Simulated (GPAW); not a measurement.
# CO in line between two B chains: current against bias, fitted and tested on a withheld row

System: CO in line between two B chains, 12 B, 1 C and 1 O in the cell. Cell as run: a = 9.000, b = 9.000, c = 20.838 Å, angles 90.0, 90.0, 90.0°, 14 atoms. From the study “Settings that the conductance of CO in line between two B chains needs”.

Method: GPAW LCAO, PAW setups; Landauer transmission from Green's functions with principal layers (ASE), zero bias; GPAW LCAO, PAW setups; Landauer transmission from Green's functions with principal layers (ASE), zero bias (GPAW 26.7.0). Settings shared by all rows: szp(dzp) basis, PBE, grid spacing 0.18 Å, smearing width 0.1 eV, energies (-3, 3, 0.075) eV, broadening 0.0001 eV, 1×1×4 SCF mesh, 18 k-points along the leads, period 6.2 Å, temperature 300 K. The geometry was built from estimated bond lengths and not relaxed, so the numbers describe this model structure. The currents use the zero-bias T(E) throughout, which holds only while the bias is small against the distance to the nearest feature.

Current through one cell, from the zero-bias transmission. not self-consistent under bias; the bias window is split evenly.

The table, with one value held back:

| bias (V) | current (μA) |
| --- | --- |
| 0.1 | 13.3 |
| 0.2 | 26.5 |
| 0.5 | 65.8 |
| 1 | ? |
| 1.5 | 178.0 |
| 2 | 205.8 |

Q: What current should the row at bias = 1 V hold? Fit a suitable law to the other rows.

**Law.** With a transmission fixed at zero bias and a window split evenly, the current is odd in the bias: the first term is the conductance and the next ones follow the change of the transmission across the window. In symbols, I = c1 V + c3 V³ + c5 V⁵, with current in μA.

**Fit.** Least squares on 5 rows gives c1 = 132.82, c3 = -4.7602 and c5 = -0.67991.

```csv
bias (V),computed,fit,computed − fit
0.1,13.3,13.28,0.02
0.2,26.5,26.53,-0.03
0.5,65.8,65.79,0.01
1.5,178.0,178.00,0.00
2,205.8,205.80,0.00
```

In this fit the linear term is a conductance of 1.71 G₀ (G₀ = 77.48 μS).

**Prediction.** At bias = 1 V the law predicts 127.38 μA. The computed value is 127.7 μA, 0.32 above the prediction (0.3 % of it). The row lies between fitted rows, so this is an interpolation. The miss is 20 times the rms residual of the fit, 0.02.

Run time: 43 s on 1 thread of Arm Neoverse V2, shared host (GPAW, transmission, PBE, LCAO, B12CO, 14 atoms, k-mesh 1×1×4, basis szp(dzp), transverse mesh 1×1).

[Logs are printed without paths, hosts, clocks, repeated set-up lines and the standing remarks that a program may print on its own settings, such as how far it seeks lower states.]

[Hosts, paths, dates, database ids (printed as entryN), source tags and the programs' standing remarks are cut or masked in the printed files.]
